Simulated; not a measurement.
```json
{"subject": "Quasiparticle gap of TeWSe (2H monolayer (Janus))", "lattice_ang": [[3.3814, -0.0, -0.0], [-1.6907, 2.9284, -0.0], [0.0, 0.0, 30.2]], "atoms": [["W", 0.3333, 0.6667, 0.5041], ["Se", 0.6667, 0.3333, 0.5577], ["Te", 0.6667, 0.3333, 0.4423]], "method": "G0W0 on HSE06, plane waves, PAW; PAW set soft_1 (and 1 further level or step)", "program": "unnamed code", "settings_of_one_run": "cutoff 420 eV, 6×6×1 k-mesh, PAW set soft 1, empty bands 269, screening cutoff 54 eV, screening contour deformation, QP bands (v2, c2)", "cost": "2 runs, 6.8 min in all on 4 threads of Arm Neoverse V1, shared host (the runs of this entry)", "notes": "In doubt: masses and optical values from hybrid runs of this build are listed as unsure (in some of the runs), which bears on the screening that GW takes from such a start. Values taken over the cell’s volume include its vacuum. The structure was relaxed with PBEsol. Limits: coarse mesh for a sheet; no spin-orbit coupling.", "results": {"hse06_gap_over_mesh_and_listed_points": "1.959 eV, from k = (0.333, 0.333, 0.000) to k = (0.200, 0.200, 0.000)", "g0w0_hse06_gap_over_all_7_irreducible_mesh_points": "2.342 eV, from k = (0.333, 0.333, 0.000) to k = (0.167, 0.167, 0.000)", "gw_settings": "6×6×1 mesh, 269 empty bands, screening to 54 eV, PAW set soft_1 files", "known_limits": "finite bands, screening cutoff and k mesh; no spin-orbit coupling in G0W0"}}
```

[Paths, hosts, dates, memory and timing lines, banners, echoed tables and standing remarks are left out of the program output.]

[Logs are printed without paths, hosts, clocks, repeated set-up lines and the standing remarks that a program may print on its own settings, such as how far it seeks lower states.]

[Runs of the session that timed out or met a known fault of the program may be left out.]

[Cells called generated may have been cut or substituted from an entry of the Crystallography Open Database or the Materials Project.]

[Hosts, paths, dates, database ids (printed as entryN), source tags and the programs' standing remarks are cut or masked in the printed files.]
